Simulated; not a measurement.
## Lattice dynamics of TePtS monolayer, Janus

Aim: the vibrations of TePtS monolayer, Janus, their spectra, and whether the structure is stable.

Method: DFT LDA, scalar-relativistic, plane waves, PAW.

**1. Set-up**

The cell holds 3 atoms: 1 Pt, 1 S and 1 Te. Cell: a = 3.650 Å, b = 3.650 Å, c = 20.000 Å, α = 90.0°, β = 90.0°, γ = 120.0°. Vacuum lies along c.

**2. Coarse relaxation**

The start is far from rest, so a relaxation with loose tolerances brings it close first.

The program solves this slab on a cell height of its own, 30.0 Å, in place of the one typed.

The input, input.yaml:

```yaml
crystal:
  lattice:
    - [3.65, 0.0, 0.0]
    - [-1.825, 3.16099, 0.0]
    - [0.0, 0.0, 20.0]
  atoms:
    - { symbol: Pt, position: [0.0, 0.0, 0.5] }
    - { symbol: S, position: [0.333333, 0.666667, 0.575] }
    - { symbol: Te, position: [0.666667, 0.333333, 0.42] }
  periodic: [true, true, false]
kpoints:
  mp_grid: { grid: [6, 6, 1] }
hamiltonian:
  xc: lda
scf:
  occupations: { method: gaussian, width: 0.1 }
output:
  forces: true
  stress: true
  eigenvalues: true
relax:
  adjacent_minimum: "off"
  f_tol: 0.05
  max_steps: 80
  cell: { stress_2d_tol: 0.02 }
```

Run with:

```
> dft run input.yaml --threads 8 --pin off --max-ram 14336MiB --backend cpu --events-out ev --progress --plain --runs-dir out
```

Numbers of over 12 decimals in the logs are rounded to 6 here.

Log:

```text
[...]
F+E_penalty+E_count = -19942.41461649 eV   max|allowed force component| = 1.767e-3 eV/Å   (the final SCF, on the basis selected at the relaxed cell)
  cell:  # Å, volume = 362.5601 Å³
    - [3.735632, 0.0, 0]
    - [-1.867816, 3.235152, 0]
    - [0, 0, 30.0]
  atoms:
    - { symbol: Pt, position: [5.400720809903867e-19, 0, 0.335109] }
    - { symbol: S, position: [0.333333, 0.666667, 0.373896] }
    - { symbol: Te, position: [0.666667, 0.333333, 0.287662] }
[key lines of the parts left out:]
SCF converged after 9 iterations
Free energy (F): -19942.414616 eV
Fermi energy:    -5.290333 eV
P = ½ c Tr σ = 0.0016 N/m
```

Elapsed: 6.8 s, on 8 threads of Arm Neoverse V1, shared host; peak memory 0.72 GiB.

Step by step:

| step | energy less that of the first step (eV) | largest force component (eV/Å) | volume (Å³) |
| --- | --- | --- | --- |
| 1 | 0.0000 | 2.5464 | 346.13 |
| 2 | -0.4789 | 0.5140 | 344.77 |
| 3 | -0.5301 | 0.0942 | 358.04 |
| 4 | -0.5329 | 0.0265 | 362.48 |
| 5 | -0.5329 | 0.0018 | 362.56 |
| 6* | -0.5337 | 0.0018 | 362.56 |

Relaxation steps marked * repeat the geometry before them on a plane-wave basis chosen anew for their cell, so energy and pressure can jump there.

The run keeps the 6 symmetry operations that it works with, so distortions that break them were not tested.

| cell as run | before | after | change |
| --- | --- | --- | --- |
| a (Å) | 3.650 | 3.736 | +2.3 % |
| b (Å) | 3.650 | 3.736 | +2.3 % |

The atoms that moved most (Å, along periodic axes as changes of fractional coordinates times the final cell, across vacuum about the mean position):

| atom | dx | dy | dz | length |
| --- | --- | --- | --- | --- |
| S2 | 0.000 | 0.000 | -0.283 | 0.283 |
| Te3 | 0.000 | 0.000 | 0.230 | 0.230 |
| Pt1 | 0.000 | 0.000 | 0.053 | 0.053 |

Final coordinates:

```
Pt S Te
1.0
     3.73563    0.00000    0.00000
    -1.86782    3.23515    0.00000
     0.00000    0.00000   30.00000
Pt S Te
1 1 1
Direct
  0.00000 0.00000 0.33511
  0.33333 0.66667 0.37390
  0.66667 0.33333 0.28766
```

A gap read on the k-mesh alone can miss the band edges.

This step gave:

```
gap on the k-mesh  : 0.8743 eV
direct gap on mesh : 1.461 eV
area per atom      : 4.028 Å²
```

The relaxation ends with a largest force component of 0.0018 eV/Å.

**3. Relaxation**

Harmonic phonons are second derivatives at a point where the forces vanish, and they are wanted at zero stress, so atoms and cell are relaxed first.

The input, input.yaml:

```yaml
crystal:
  lattice:
    - [3.7356317721, 0.0, 0.0]
    - [-1.8678158861, 3.2351520138, 0.0]
    - [0.0, 0.0, 30.0]
  atoms:
    - { symbol: Pt, position: [0.0, 0.0, 0.3351088885] }
    - { symbol: S, position: [0.3333333333, 0.6666666667, 0.3738960675] }
    - { symbol: Te, position: [0.6666666667, 0.3333333333, 0.2876617106] }
  periodic: [true, true, false]
kpoints:
  mp_grid: { grid: [9, 9, 1] }
hamiltonian:
  xc: lda
scf:
  occupations: { method: gaussian, width: 0.02 }
output:
  forces: true
  stress: true
  eigenvalues: true
relax:
  adjacent_minimum: "off"
  f_tol: 0.005
  max_steps: 80
  cell: { stress_2d_tol: 0.02 }
```

Log:

```text
[...]
Crystal: 3 atoms, lattice volume = 362.560 Å³
Basis set: ecut = 420 eV, 7121 PW (Γ)
Bands: 24, of which v1, the nominal top of the filled ones, is band 20 counted from 1 (19 counted from 0)
Symmetry: 6 space group operations
[...]
k-points: 12 of 81 (time reversal used)
[...]
° read free of the cell's end (the report's vacuum.weakly_bound_levels)
--- Relaxed structure (4 steps of the walk, 4 accepted, 1 SCFs on fresh bases) ---
[...]
cell:  # Å, volume = 361.8239 Å³
    - [3.731837, 2.8838139547874664e-11, 0]
    - [-1.865919, 3.231866, 0]
    - [0, 0, 30.0]
  atoms:
    - { symbol: Pt, position: [0, 0, 0.335137] }
    - { symbol: S, position: [0.333333, 0.666667, 0.374010] }
    - { symbol: Te, position: [0.666667, 0.333333, 0.287520] }
[key lines of the parts left out:]
SCF converged after 7 iterations
Free energy (F): -19942.415484 eV
Fermi energy:    -5.274094 eV
P = ½ c Tr σ = -0.0046 N/m
```

Elapsed: 9.3 s, on 8 threads; peak memory 0.85 GiB; 67 s of CPU time.

The steps of the relaxation:

| step | energy less that of the first step (eV) | largest force component (eV/Å) | volume (Å³) |
| --- | --- | --- | --- |
| 1 | 0.0000 | 0.0262 | 362.56 |
| 2 | -0.0001 | 0.0361 | 361.89 |
| 3 | -0.0001 | 0.0030 | 361.91 |
| 4 | -0.0001 | 0.0011 | 361.82 |
| 5* | -0.0001 | 0.0011 | 361.82 |

Relaxation steps marked * repeat the geometry before them on a plane-wave basis chosen anew for their cell, so energy and pressure can jump there.

The run keeps the 6 symmetry operations that it works with, so distortions that break them were not tested.

| cell as run | before | after | change |
| --- | --- | --- | --- |
| a (Å) | 3.736 | 3.732 | -0.1 % |
| b (Å) | 3.736 | 3.732 | -0.1 % |

The relaxed structure:

```
Pt S Te
1.0
     3.73184    0.00000    0.00000
    -1.86592    3.23187    0.00000
     0.00000    0.00000   30.00000
Pt S Te
1 1 1
Direct
  0.00000 0.00000 0.33514
  0.33333 0.66667 0.37401
  0.66667 0.33333 0.28752
```

This step gave:

```yaml
gap_on_the_k_mesh: 0.8357 eV
direct_gap_on_mesh: 1.236 eV
area_per_atom: 4.02 Å²
```

The cell shrank by 0.1 % in its periodic edges.

**4. Tight relaxation**

Phonons need a cell at rest on their own settings, so the relaxation is repeated with tight tolerances on forces and stress on the k mesh and occupations of the first response run.

The input, input.yaml:

```yaml
crystal:
  lattice:
    - [3.731837231, 0.0, 0.0]
    - [-1.8659186155, 3.2318658448, 0.0]
    - [0.0, 0.0, 30.0]
  atoms:
    - { symbol: Pt, position: [0.0, 0.0, 0.3351366921] }
    - { symbol: S, position: [0.3333333333, 0.6666666667, 0.3740099692] }
    - { symbol: Te, position: [0.6666666667, 0.3333333333, 0.2875200053] }
  periodic: [true, true, false]
kpoints:
  mp_grid: { grid: [12, 12, 1] }
hamiltonian:
  xc: lda
scf:
  occupations: { method: fixed }
output:
  forces: true
  stress: true
  eigenvalues: true
  write_density: true
  write_potential: true
  elf: true
  volumetric_format: npy
relax:
  adjacent_minimum: "off"
  f_tol: 0.001
  max_steps: 60
  cell: { stress_2d_tol: 0.002 }
```

Log:

```text
[...]
Crystal: 3 atoms, lattice volume = 361.824 Å³
Basis set: ecut = 420 eV, 7109 PW (Γ)
Bands: 24, of which v1, the nominal top of the filled ones, is band 20 counted from 1 (19 counted from 0)
Symmetry: 6 space group operations
[...]
k-points: 19 of 144 (time reversal used)
[...]
° read free of the cell's end (the report's vacuum.weakly_bound_levels)
--- Relaxed structure (3 steps of the walk, 3 accepted, 1 SCFs on fresh bases) ---
[...]
cell:  # Å, volume = 361.8046 Å³
    - [3.731738, 0, 0]
    - [-1.865869, 3.231780, 0]
    - [0, 0, 30.0]
  atoms:
    - { symbol: Pt, position: [0, 0, 0.335137] }
    - { symbol: S, position: [0.333333, 0.666667, 0.374008] }
    - { symbol: Te, position: [0.666667, 0.333333, 0.287521] }
[key lines of the parts left out:]
SCF converged after 10 iterations
Free energy (F): -19942.416143 eV
Fermi energy:    -5.710423 eV
P = ½ c Tr σ = -0.0004 N/m
```

The job ended after 13 s (8 threads; peak memory 0.87 GiB).

Little changed from the start: no atom moved by 0.005 Å and no cell edge by 0.1 %.

This step gave:

```
gap on the k-mesh  : 0.8530 eV
direct gap on mesh : 1.335 eV
```

Valence density in the ac plane at fractional y = 0.000, with atoms of Pt within 0.2 Å of it. It is the smooth field of the valence electrons, not physical close to the nuclei.

Values in units of 1e0 e/Å³, 24 rows by 14 columns, each cell a mean:
```
0.0 0.0 0.0 0.0 0.0 0.0 0.0 0.0 0.0 0.0 0.0 0.0 0.0 0.0
0.0 0.0 0.0 0.0 0.0 0.0 0.0 0.0 0.0 0.0 0.0 0.0 0.0 0.0
0.0 0.0 0.0 0.0 0.0 0.0 0.0 0.0 0.0 0.0 0.0 0.0 0.0 0.0
0.0 0.0 0.0 0.0 0.0 0.0 0.0 0.0 0.0 0.0 0.0 0.0 0.0 0.0
0.0 0.0 0.0 0.0 0.0 0.0 0.0 0.0 0.0 0.0 0.0 0.0 0.0 0.0
0.0 0.0 0.0 0.0 0.0 0.0 0.0 0.0 0.0 0.0 0.0 0.0 0.0 0.0
0.0 0.0 0.0 0.0 0.0 0.0 0.0 0.0 0.0 0.0 0.0 0.0 0.0 0.0
0.0 0.0 0.0 0.0 0.0 0.0 0.0 0.0 0.0 0.0 0.0 0.0 0.0 0.0
0.0 0.0 0.0 0.0 0.0 0.0 0.0 0.0 0.0 0.0 0.0 0.0 0.0 0.0
0.0 0.0 0.0 0.0 0.0 0.0 0.0 0.0 0.0 0.0 0.0 0.0 0.0 0.0
0.0 0.0 0.0 0.0 0.0 0.0 0.0 0.0 0.0 0.0 0.0 0.0 0.0 0.0
0.0 0.0 0.0 0.0 0.0 0.0 0.0 0.0 0.0 0.0 0.0 0.0 0.0 0.0
0.0 0.0 0.0 0.0 0.0 0.0 0.0 0.0 0.0 0.0 0.0 0.0 0.0 0.0
0.0 0.0 0.0 0.0 0.0 0.0 0.0 0.0 0.0 0.0 0.0 0.0 0.0 0.0
0.1 0.1 0.1 0.1 0.1 0.2 0.2 0.2 0.2 0.1 0.1 0.1 0.1 0.1
6.9 5.6 3.2 1.1 0.5 0.3 0.3 0.2 0.3 0.3 0.5 1.6 3.8 6.0
4.1 3.2 1.8 0.7 0.4 0.3 0.3 0.3 0.3 0.3 0.5 1.0 2.1 3.5
0.1 0.1 0.1 0.1 0.2 0.2 0.3 0.3 0.2 0.2 0.1 0.1 0.1 0.1
0.0 0.0 0.0 0.0 0.0 0.0 0.0 0.0 0.0 0.0 0.0 0.0 0.0 0.0
0.0 0.0 0.0 0.0 0.0 0.0 0.0 0.0 0.0 0.0 0.0 0.0 0.0 0.0
0.0 0.0 0.0 0.0 0.0 0.0 0.0 0.0 0.0 0.0 0.0 0.0 0.0 0.0
0.0 0.0 0.0 0.0 0.0 0.0 0.0 0.0 0.0 0.0 0.0 0.0 0.0 0.0
0.0 0.0 0.0 0.0 0.0 0.0 0.0 0.0 0.0 0.0 0.0 0.0 0.0 0.0
0.0 0.0 0.0 0.0 0.0 0.0 0.0 0.0 0.0 0.0 0.0 0.0 0.0 0.0
```
Columns run along a (3.7 Å), rows up along c (30.0 Å). Atoms in or near the plane, at fractional coordinates: Pt at (0.00, 0.34).

Electrostatic potential energy in the ac plane at fractional y = 0.000, with atoms of Pt within 0.2 Å of it. With pseudopotentials it is smooth inside the atoms' cores, unlike the true potential.

Values in eV, 24 rows by 14 columns, each cell a mean:
```
 -1  -1  -1  -1  -1  -1  -1  -1  -1  -1  -1  -1  -1  -1
 -1  -1  -1  -1  -1  -1  -1  -1  -1  -1  -1  -1  -1  -1
 -1  -1  -1  -1  -1  -1  -1  -1  -1  -1  -1  -1  -1  -1
 -1  -1  -1  -1  -1  -1  -1  -1  -1  -1  -1  -1  -1  -1
  1   1   1   1   1   1   1   1   1   1   1   1   1   1
  1   1   1   1   1   1   1   1   1   1   1   1   1   1
  1   1   1   1   1   1   1   1   1   1   1   1   1   1
  1   1   1   1   1   1   1   1   1   1   1   1   1   1
  1   1   1   1   1   1   1   1   1   1   1   1   1   1
  1   1   1   1   1   1   1   1   1   1   1   1   1   1
  1   1   1   1   1   1   1   1   1   1   1   1   1   1
  1   1   1   1   1   1   1   1   1   1   1   1   1   1
  1   1   1   1   1   1   1   1   1   1   1   1   1   1
  1   1   1   1   1   0   0   0   0   0   1   1   1   1
 -2  -2  -2  -1  -2  -3  -4  -4  -3  -2  -2  -1  -2  -2
-16 -16 -15 -13  -9  -5  -4  -5  -5  -6 -10 -14 -15 -16
-14 -13 -13 -11  -9  -8  -9 -10  -9  -8  -9 -12 -13 -13
 -2  -2  -3  -3  -5  -7  -9 -10  -9  -6  -5  -3  -2  -2
 -1  -1  -1  -1  -1  -1  -1  -1  -1  -1  -1  -1  -1  -1
 -1  -1  -1  -1  -1  -1  -1  -1  -1  -1  -1  -1  -1  -1
 -1  -1  -1  -1  -1  -1  -1  -1  -1  -1  -1  -1  -1  -1
 -1  -1  -1  -1  -1  -1  -1  -1  -1  -1  -1  -1  -1  -1
 -1  -1  -1  -1  -1  -1  -1  -1  -1  -1  -1  -1  -1  -1
 -1  -1  -1  -1  -1  -1  -1  -1  -1  -1  -1  -1  -1  -1
```
Columns run along a (3.7 Å; values clipped at the 3rd and 97th percentile), rows up along c (30.0 Å). Atoms in or near the plane, at fractional coordinates: Pt at (0.00, 0.34).

ELF in the ac plane at fractional y = 0.000, with atoms of Pt within 0.2 Å of it. It is the smooth field of the valence electrons, not physical close to the nuclei.

Ten even steps from '_' (0.00) to '@' (0.63), each cell a mean:
```
____________________________
____________________________
____________________________
____________________________
____________________________
____________________________
____________________________
____________________________
____________________________
____________________________
____________________________
____________________________
____________________________
________..::----::..________
::::::--++%%@@@@@@##==::::::
@@@@##++==++++++++++==**##@@
%%##**++******++******++**##
....::==##@@@@@@@@%%**==::..
______..::==++**++--::______
____________________________
____________________________
____________________________
____________________________
____________________________
```
Columns run along a (3.7 Å), rows up along c (30.0 Å). Atoms in or near the plane, at fractional coordinates: Pt at (0.00, 0.34).

The largest force component left is 0.35 meV/Å, within the tolerances set.

(Part 1 of 3 ends here.)

[Logs are printed without paths, hosts, clocks, repeated set-up lines and the standing remarks that a program may print on its own settings, such as how far it seeks lower states.]

[Hosts, paths, dates, database ids (printed as entryN), source tags and the programs' standing remarks are cut or masked in the printed files.]
